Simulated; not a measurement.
# Li on Pb(111): change of the work function

Aim: the work function of Pb(111) at several coverages of Li (hcp site), and the dipole that each adsorbate carries.

Calculated with an electronic-structure code; plane-wave DFT, PBE, built-in PAW, in the first sound run; inputs show where later runs differ.

## (1) Starting point

The cell holds 4 atoms: 4 Pb. Its edges and angles: a = 3.500 Å, b = 3.500 Å, c = 26.574 Å, α = 90.0°, β = 90.0°, γ = 60.0°. Vacuum lies along c.

## (2) The clean slab

The bare slab comes first, as the zero from which every change is counted. The two lowest layers are held at bulk places and the upper ones relax. The dipole correction removes the false field that a one-sided slab makes across the periodic vacuum, so each face gets a flat vacuum level of its own.

input.yaml reads:

```yaml
crystal:
  lattice:
    - [3.5001785669, 0.0, 0.0]
    - [1.7500892834, 3.0312435567, 0.0]
    - [0.0, 0.0, 26.5736514975]
  atoms:
    - { symbol: Pb, position: [0.0, 0.0, 0.3386813438] }
    - { symbol: Pb, position: [0.3333333333, 0.3333333333, 0.4462271146] }
    - { symbol: Pb, position: [0.6666666667, 0.6666666667, 0.5537728854] }
    - { symbol: Pb, position: [0.0, 0.0, 0.6613186562] }
kpoints:
  mp_grid: { grid: [10, 10, 1] }
hamiltonian:
  xc: pbe
scf:
  occupations: { method: fermi_dirac, width: 0.1 }
  convergence: { dr2_threshold: 1.0e-08 }
efield:
  axis: 3
  dipole_correction: true
  ramp_position: 0.97
  ramp_width: 0.06
relax:
  f_tol: 0.02
  max_steps: 60
  constraints: [{ sites: [0, 1] }]
output:
  write_potential: true
  write_density: true
  volumetric_format: npy
```

The run is started by

```
> dft run input.yaml --threads 4 --pin off --max-ram 12288MiB --backend cpu --events-out ev --progress --plain --runs-dir out
```

Numbers of over 12 decimals in the logs are rounded to 6 here.

Output:

```text
Engine: dft, aarch64-unknown-linux-gnu
Pseudopotentials: kind: paw
Pseudopotential: Pb, paw, valence charge 14, recommended cutoff 420 eV (normal), Pb.paw
Functional definition: PBE
  parameter kappa = 0.804
  parameter beta = 0.066725
  exchange = pbe_x(kappa = kappa, mu = beta*pi^2/3)
  correlation = pbe_c(beta = beta)
Crystal: 4 atoms, lattice volume = 281.944 Å³
Basis set: ecut = 420 eV, 5471 PW (Γ), exchange–correlation on 48×48×360 points (8 copies of the dense FFT grid, shifted against one another)
Bands: 34, of which v1, the nominal top of the filled ones, is band 28 counted from 1 (27 counted from 0)
Symmetry: 6 space group operations
k-points: 14 of 100 (time reversal used)
Non-local potential: Pb, projectors of the file, l = 0: 2, l = 1: 2, l = 2: 2, l = 3: 2
PAW form: soft (Blöchl's): semilocal exchange-correlation on the pseudo side does not see the compensation charge
PAW one-centre angular grid: Pb, 590 points (default); XC on 64 Gauss nodes
Initial density: superposition of atomic densities (neutral atoms: chi_scale 0, normalization atom), corrected by the library's trained network
Initial wavefunctions: pseudopotential atomic-orbital guess
Functional: x = pbe(κ = 0.804, μ = 0.219515), c = pbe(β = 0.066725)
SCF iter   1: F=—  HF=-47625.331061 eV  |F-HF|=—  |Δ(HF+E_count)|=         —  Δρ=8.70e-4  dr2=1.64e-2  ethr=1.77e-3  p=0.000 e·Å  D=7.27e-14 V/Å  ΔV_dip=-0.00 eV  dr2_dipole=1.42e-8  V_vac-E_F(+/−)=3.69/3.69 eV  ⟨swp⟩=8.6  Hψ=2271  notcnv=0
efield: sawtooth ramp at fractional position 0.9700 (set: `efield.ramp_position`, or a place that a band, a saddle search or an elastic batch's reference lends), width 0.0600; the density the first Hamiltonian is built on has a dipole p = 0.000 e·Å; the dipole correction subtracts the counter field D = 7.27e-14 V/Å, which shifts the + side's vacuum level by -0.00 eV against the − side's; the planar-averaged density in the ramp window peaks in size at 1.4e-5 e/Å³
preconditioner: auto → LDOS  [metal: Δε(μ)=0.119 eV  Ē_g=15.837 eV  σ=0.100 eV  W_gap=0.29  n_scr=22 (ndim 8)  ℏωp=16.5 eV  f_vac=0.523  D(μ)=2.04/eV (n_scr^D=8)  β→1.0]
SCF iter   2: F=—  HF=-47625.332288 eV  |F-HF|=—  |Δ(HF+E_count)|=   1.23e-3  Δρ=6.22e-4  dr2=3.26e-3  ethr=2.93e-5  p=0.000 e·Å  D=2.41e-5 V/Å  ΔV_dip=-0.00 eV  dr2_dipole=1.57e-8  V_vac-E_F(+/−)=3.71/3.71 eV  ⟨swp⟩=2.4  Hψ=1031  notcnv=0  defer=2
SCF iter   3: F=—  HF=-47625.331966 eV  |F-HF|=—  |Δ(HF+E_count)|=   3.21e-4  Δρ=3.15e-4  dr2=1.03e-3  ethr=5.82e-6  p=0.000 e·Å  D=4.06e-6 V/Å  ΔV_dip=-0.00 eV  dr2_dipole=1.67e-10  V_vac-E_F(+/−)=3.73/3.73 eV  ⟨swp⟩=2.0  Hψ=881  notcnv=0  defer=2
SCF iter   4: F=—  HF=-47625.331840 eV  |F-HF|=—  |Δ(HF+E_count)|=   1.26e-4  Δρ=9.47e-5  dr2=9.45e-5  ethr=1.84e-6  p=-0.000 e·Å  D=-1.26e-6 V/Å  ΔV_dip=0.00 eV  dr2_dipole=4.91e-11  V_vac-E_F(+/−)=3.73/3.73 eV  ⟨swp⟩=2.5  Hψ=868  notcnv=0  defer=2
SCF iter   5: F=—  HF=-47625.331819 eV  |F-HF|=—  |Δ(HF+E_count)|=   2.12e-5  Δρ=2.05e-5  dr2=3.50e-6  ethr=1.69e-7  p=-0.000 e·Å  D=-6.19e-7 V/Å  ΔV_dip=0.00 eV  dr2_dipole=5.05e-12  V_vac-E_F(+/−)=3.73/3.73 eV  ⟨swp⟩=2.6  Hψ=882  notcnv=0  defer=2
SCF iter   6: F=—  HF=-47625.331849 eV  |F-HF|=—  |Δ(HF+E_count)|=   3.04e-5  Δρ=3.00e-6  dr2=6.05e-8  ethr=6.25e-9  p=-0.000 e·Å  D=-2.71e-7 V/Å  ΔV_dip=0.00 eV  dr2_dipole=8.17e-13  V_vac-E_F(+/−)=3.73/3.73 eV  ⟨swp⟩=2.5  Hψ=900  notcnv=0  defer=2
SCF iter   7: F=-47625.331849 eV  HF=-47625.331849 eV  |F-HF|=3.26e-9  |Δ(HF+E_count)|=   1.62e-8  Δρ=1.16e-6  dr2=8.91e-9  ethr=1.79e-11  p=-0.000 e·Å  D=-1.55e-8 V/Å  ΔV_dip=0.00 eV  dr2_dipole=1.77e-13  V_vac-E_F(+/−)=3.73/3.73 eV  ⟨swp⟩=9.6  Hψ=3434  notcnv=0
SCF 1 converged in 7 iterations: F = -47625.331849 eV  dr2 = 8.91e-9
  greatest PAW one-centre occupation: 0.978 electrons in one spin orbital (limit 2), on the Pb atom at site 0 (counted from 0), in its partial waves of l = 2
relax step   1: F+E_penalty+E_count = -47625.33184911 eV  Δ(F+E_penalty+E_count) = +0.000e0 eV  max|allowed force component| = 2.121e-1 eV/Å  Δτ_max = 0.0000 Å  (7 SCF iters, accepted)
Initial density: handed on by an earlier stage of this run
Initial wavefunctions: those handed on with the density
iter 1 solved again at ethr=2.50e-5 eV; its pass at ethr=3.10e-3 eV (dr2=1.40e-2 eV) is discarded
SCF iter   1: F=—  HF=-47625.345136 eV  |F-HF|=—  |Δ(HF+E_count)|=         —  Δρ=1.02e-3  dr2=1.46e-2  ethr=2.50e-5  p=-0.000 e·Å  D=-1.55e-8 V/Å  ΔV_dip=0.00 eV  dr2_dipole=3.12e-3  V_vac-E_F(+/−)=3.74/3.74 eV  ⟨swp⟩=2.0  Hψ=1967  notcnv=0  defer=2
efield: sawtooth ramp at fractional position 0.9700 (set: `efield.ramp_position`, or a place that a band, a saddle search or an elastic batch's reference lends), width 0.0600; the density the first Hamiltonian is built on has a dipole p = -0.000 e·Å; the dipole correction subtracts the counter field D = -1.55e-8 V/Å, which shifts the + side's vacuum level by +0.00 eV against the − side's; the planar-averaged density in the ramp window peaks in size at 1.5e-7 e/Å³
preconditioner: auto → LDOS  [metal: Δε(μ)=0.103 eV  Ē_g=15.822 eV  σ=0.100 eV  W_gap=0.25  n_scr=22 (ndim 8)  ℏωp=16.5 eV  f_vac=0.520  D(μ)=2.01/eV (n_scr^D=8)  β→1.0]
SCF iter   2: F=—  HF=-47625.344267 eV  |F-HF|=—  |Δ(HF+E_count)|=   8.69e-4  Δρ=3.24e-4  dr2=6.60e-4  ethr=2.50e-5  p=-0.002 e·Å  D=-1.22e-3 V/Å  ΔV_dip=0.03 eV  dr2_dipole=3.41e-6  V_vac-E_F(+/−)=3.78/3.75 eV  ⟨swp⟩=1.7  Hψ=500  notcnv=0  defer=2
SCF iter   3: F=—  HF=-47625.344229 eV  |F-HF|=—  |Δ(HF+E_count)|=   3.83e-5  Δρ=2.00e-4  dr2=2.55e-4  ethr=1.18e-6  p=-0.000 e·Å  D=-1.01e-4 V/Å  ΔV_dip=0.00 eV  dr2_dipole=1.46e-7  V_vac-E_F(+/−)=3.74/3.74 eV  ⟨swp⟩=2.0  Hψ=884  notcnv=0  defer=2
SCF iter   4: F=—  HF=-47625.344189 eV  |F-HF|=—  |Δ(HF+E_count)|=   4.02e-5  Δρ=4.18e-5  dr2=9.74e-6  ethr=4.55e-7  p=-0.000 e·Å  D=-1.35e-4 V/Å  ΔV_dip=0.00 eV  dr2_dipole=3.47e-7  V_vac-E_F(+/−)=3.74/3.74 eV  ⟨swp⟩=2.9  Hψ=865  notcnv=0  defer=2
SCF iter   5: F=—  HF=-47625.344205 eV  |F-HF|=—  |Δ(HF+E_count)|=   1.68e-5  Δρ=1.18e-5  dr2=1.44e-6  ethr=1.74e-8  p=-0.000 e·Å  D=-1.40e-4 V/Å  ΔV_dip=0.00 eV  dr2_dipole=3.16e-7  V_vac-E_F(+/−)=3.74/3.74 eV  ⟨swp⟩=2.4  Hψ=876  notcnv=0  defer=2
SCF iter   6: F=—  HF=-47625.344206 eV  |F-HF|=—  |Δ(HF+E_count)|=   4.81e-8  Δρ=2.47e-6  dr2=2.53e-8  ethr=2.56e-9  p=-0.000 e·Å  D=-1.50e-4 V/Å  ΔV_dip=0.00 eV  dr2_dipole=4.85e-9  V_vac-E_F(+/−)=3.74/3.74 eV  ⟨swp⟩=2.8  Hψ=882  notcnv=0  defer=2
SCF iter   7: F=-47625.344206 eV  HF=-47625.344206 eV  |F-HF|=1.16e-9  |Δ(HF+E_count)|=   2.26e-8  Δρ=7.53e-7  dr2=1.86e-9  ethr=1.79e-11  p=-0.000 e·Å  D=-1.47e-4 V/Å  ΔV_dip=0.00 eV  dr2_dipole=4.69e-11  V_vac-E_F(+/−)=3.74/3.74 eV  ⟨swp⟩=9.2  Hψ=3224  notcnv=0
SCF 2 converged in 7 iterations: F = -47625.344206 eV  dr2 = 1.86e-9
relax step   2: F+E_penalty+E_count = -47625.34420552 eV  Δ(F+E_penalty+E_count) = -1.236e-2 eV  max|allowed force component| = 4.831e-2 eV/Å  Δτ_max = 0.1179 Å  (7 SCF iters, accepted)
SCF iter   1: F=—  HF=-47625.344907 eV  |F-HF|=—  |Δ(HF+E_count)|=         —  Δρ=2.70e-4  dr2=1.17e-3  ethr=1.70e-5  p=-0.000 e·Å  D=-1.47e-4 V/Å  ΔV_dip=0.00 eV  dr2_dipole=2.49e-4  V_vac-E_F(+/−)=3.75/3.74 eV  ⟨swp⟩=4.1  Hψ=1311  notcnv=0  defer=6
efield: sawtooth ramp at fractional position 0.9700 (set: `efield.ramp_position`, or a place that a band, a saddle search or an elastic batch's reference lends), width 0.0600; the density the first Hamiltonian is built on has a dipole p = -0.000 e·Å; the dipole correction subtracts the counter field D = -1.47e-4 V/Å, which shifts the + side's vacuum level by +0.00 eV against the − side's; the planar-averaged density in the ramp window peaks in size at 2.6e-7 e/Å³
preconditioner: auto → LDOS  [metal: Δε(μ)=0.098 eV  Ē_g=15.823 eV  σ=0.100 eV  W_gap=0.23  n_scr=22 (ndim 8)  ℏωp=16.5 eV  f_vac=0.520  D(μ)=2.02/eV (n_scr^D=8)  β→1.0]
SCF iter   2: F=—  HF=-47625.344829 eV  |F-HF|=—  |Δ(HF+E_count)|=   7.85e-5  Δρ=8.11e-5  dr2=6.01e-5  ethr=2.09e-6  p=-0.001 e·Å  D=-4.39e-4 V/Å  ΔV_dip=0.01 eV  dr2_dipole=4.55e-6  V_vac-E_F(+/−)=3.76/3.75 eV  ⟨swp⟩=1.1  Hψ=589  notcnv=0  defer=6
SCF iter   3: F=—  HF=-47625.344816 eV  |F-HF|=—  |Δ(HF+E_count)|=   1.24e-5  Δρ=5.07e-5  dr2=1.84e-5  ethr=1.07e-7  p=-0.000 e·Å  D=-2.84e-4 V/Å  ΔV_dip=0.01 eV  dr2_dipole=5.71e-7  V_vac-E_F(+/−)=3.75/3.74 eV  ⟨swp⟩=2.1  Hψ=867  notcnv=0  defer=6
SCF iter   4: F=—  HF=-47625.344814 eV  |F-HF|=—  |Δ(HF+E_count)|=   2.17e-6  Δρ=9.05e-6  dr2=4.56e-7  ethr=3.29e-8  p=-0.000 e·Å  D=-2.68e-4 V/Å  ΔV_dip=0.01 eV  dr2_dipole=4.53e-9  V_vac-E_F(+/−)=3.75/3.74 eV  ⟨swp⟩=2.9  Hψ=901  notcnv=0  defer=6
SCF iter   5: F=—  HF=-47625.344845 eV  |F-HF|=—  |Δ(HF+E_count)|=   3.13e-5  Δρ=2.91e-6  dr2=1.04e-7  ethr=8.13e-10  p=-0.000 e·Å  D=-2.61e-4 V/Å  ΔV_dip=0.01 eV  dr2_dipole=2.89e-9  V_vac-E_F(+/−)=3.75/3.74 eV  ⟨swp⟩=2.4  Hψ=844  notcnv=0  defer=6
SCF iter   6: F=-47625.344845 eV  HF=-47625.344845 eV  |F-HF|=4.98e-9  |Δ(HF+E_count)|=   1.07e-8  Δρ=7.91e-7  dr2=5.75e-9  ethr=1.79e-11  p=-0.000 e·Å  D=-2.62e-4 V/Å  ΔV_dip=0.01 eV  dr2_dipole=2.51e-9  V_vac-E_F(+/−)=3.75/3.74 eV  ⟨swp⟩=7.6  Hψ=3443  notcnv=0
SCF 3 converged in 6 iterations: F = -47625.344845 eV  dr2 = 5.75e-9
relax step   3: F+E_penalty+E_count = -47625.34484536 eV  Δ(F+E_penalty+E_count) = -6.398e-4 eV  max|allowed force component| = 2.338e-3 eV/Å  Δτ_max = 0.0337 Å  (6 SCF iters, accepted)
NSCF: frozen V_eff on 14 k-points
the band table was solved once a step of the walk had ended and its energy, with any forces and stress, was formed, with the checks that follow a solve (2392 applications of the Hamiltonian). They found nothing against the state; the energy, forces and stress were not computed again (output.eigenvalues in the input reference)
SCF converged after 6 iterations
Free energy (F): -47625.344845 eV
Harris-Foulkes:  -47625.344845 eV  (|F-HF|=4.98e-9)
Internal energy: -47625.277923 eV  (E = F + TS)
E sigma→0 (E₀):  -47625.311384 eV
Entropy (-TS):   -0.066922 eV (-16.731 meV/atom)
Fermi energy:    2.587129 eV
Dipole field:    D = -0.000205 V/Å  (p = -0.000320 e·Å, saw-weighted, corrected)
Work function:   Φ+ = 3.7480 eV   Φ− = 3.7425 eV
Levels:          The Fermi level and band energies are counted from a zero that moves with the ramp; work functions are not
--- Per-component energies (eV) ---
  E_band       = -612.771671
  E_kinetic    = 1153.761525
  E_local      = -42978.287190  (includes V_loc(G=0)·N_el)
  E_nonlocal   = 1398.045627
  E_hartree    = 20840.285057
  E_xc         = -881.871544
  E_vxc        = -528.228469  (∫ρ·V_xc dr)
  E_paw        = -41622.020396  (= ΣΔE_a)
  E_vpaw       = -1338.634688  (= ΣTr[D̂ρ^β])
  E_aug_tail   = 0.000190  (compensation charges beyond the density's cutoff)
  E_efield     = 0.000000  (sawtooth field / dipole correction)
  E_vefield    = 0.000748  (∫n·V_field dr)
  E_ewald      = 14464.808807
  E_smearing   = -0.066922  (= −TS)
  E_closure    = -0.000000  (closes the sum)
  Σ components = -47625.344845   (vs F -47625.344845, Δ=0.00e0)
--- Forces (eV/Å), atoms counted from 1 ---
  atom   1  Pb     0.00000000     0.00000000     0.05936288
  atom   2  Pb    -0.00000000    -0.00000000    -0.05972114
  atom   3  Pb     0.00000000     0.00000000    -0.00197813
  atom   4  Pb    -0.00000000    -0.00000000     0.00233791
  max |Σ_I F_I| component: 1.52e-6 eV/Å
--- Band table (eV; the first three rows and the last of 14) ---
  k-point 0: bands = [... 24 lower, -0.8127, 0.9855, 3.4973, 5.4484, 6.0932, 6.9429, 7.0331, 8.4707, ... 2 higher]
  k-point 1: bands = [... 24 lower, -0.6240, 1.1464, 3.6061, 5.5626, 6.2350, 6.7214, 6.9377, 7.1555, ... 2 higher]
  k-point 2: bands = [... 24 lower, -0.0786, 1.5782, 3.5012, 4.2729, 4.6354, 5.4527, 5.9466, 6.4260, ... 2 higher]
  k-point 13: bands = [... 24 lower, 0.2061, 0.2748, 0.7641, 1.1084, 1.1951, 1.8852, 2.5053, 2.8581, ... 2 higher]
--- Relaxed structure (3 steps of the walk, 3 accepted, 0 SCFs on fresh bases) ---
  F+E_penalty+E_count = -47625.34484536 eV   max|allowed force component| = 2.338e-3 eV/Å
  atoms:
    - { symbol: Pb, position: [0.0, 0.0, 0.3386813438] }
    - { symbol: Pb, position: [0.333333, 0.333333, 0.4462271146] }
    - { symbol: Pb, position: [0.666667, 0.666667, 0.559476] }
    - { symbol: Pb, position: [0, 0, 0.665402] }
```

Wall time 9.6 s (4 threads of Arm Neoverse V1, shared host); peak memory 0.57 GiB; 35 s of CPU time.

Relaxation path:

```
step  energy less that of the first step (eV)  largest force component (eV/Å)
   1                                   0.0000                          0.2121
   2                                  -0.0124                          0.0483
   3                                  -0.0130                          0.0023
```

Forces are held to the 6 operations that the run works with; a distortion that breaks them can't arise in this run.

The atoms that moved most (Å):

```csv
atom,dx,dy,dz,length
Pb3,0.000,0.000,0.152,0.152
Pb4,0.000,0.000,0.109,0.109
```

The relaxed structure:

```xyz
4
Lattice="3.5002 0.0000 0.0000 1.7501 3.0312 0.0000 0.0000 0.0000 26.5737" Properties=species:S:1:pos:R:3
Pb    0.0000    0.0000    9.0000
Pb    1.7501    1.0104   11.8579
Pb    3.5002    2.0208   14.8673
Pb    0.0000    0.0000   17.6822
```

This step gave:

| Property | Result |
| --- | --- |
| energy at zero smearing | -47625.3114 eV |
| work function, upper face | 3.748 eV |
| dipole along the normal | -3.20e-4 e·Å |

Running mean over 2.858 Å of the planar mean; the ramp of the sawtooth is left out. Table of electron's electrostatic potential energy less the Fermi level by z:

z (Å), electron's electrostatic potential energy less the Fermi level (eV) and a bar from the least value:
```
      3.5       3.74 ##############################
      4.0       3.74 ##############################
      4.5       3.74 ##############################
      5.0       3.73 ##############################
      5.5       3.70 ##############################
      6.0       3.59 #############################
      6.5       3.24 ############################
      7.0       1.92 ########################
      7.5      -0.57 ################
      8.0      -3.19 ########
      8.5      -4.90 ###
      9.0      -5.37 #
      9.5      -5.45 #
     10.0      -5.47 #
     10.5      -5.49 #
     11.0      -5.49 #
     11.5      -5.48 #
     12.0      -5.42 #
     12.5      -5.17 ##
     13.0      -4.76 ###
     13.5      -4.71 ###
     14.0      -4.95 ##
     14.5      -5.36 #
     15.0      -5.49 #
     15.5      -5.61 
     16.0      -5.71 
     16.5      -5.71 
     17.0      -5.60 
     17.5      -5.45 #
     18.0      -5.16 ##
     18.5      -3.98 #####
     19.0      -1.54 #############
     19.5       1.10 ######################
     20.0       2.93 ###########################
     20.5       3.51 #############################
     21.0       3.68 ##############################
     21.5       3.73 ##############################
     22.0       3.74 ##############################
     22.5       3.75 ##############################
     23.0       3.75 ##############################
```

The relaxation took 3 steps and lowered the energy by 0.013 eV; the largest force on the free atoms ends at 0.0023 eV/Å.

The work function of the upper face is 3.75 eV.

[end of part 1 of 5]

[Logs are printed without paths, hosts, clocks, repeated set-up lines and the standing remarks that a program may print on its own settings, such as how far it seeks lower states.]

[Hosts, paths, dates, database ids (printed as entryN), source tags and the programs' standing remarks are cut or masked in the printed files.]

[Maps of the electrostatic potential energy from the program leave out the sawtooth potential of an applied field or a dipole correction, so their vacuum need not be flat; planar profiles and work functions include it.]
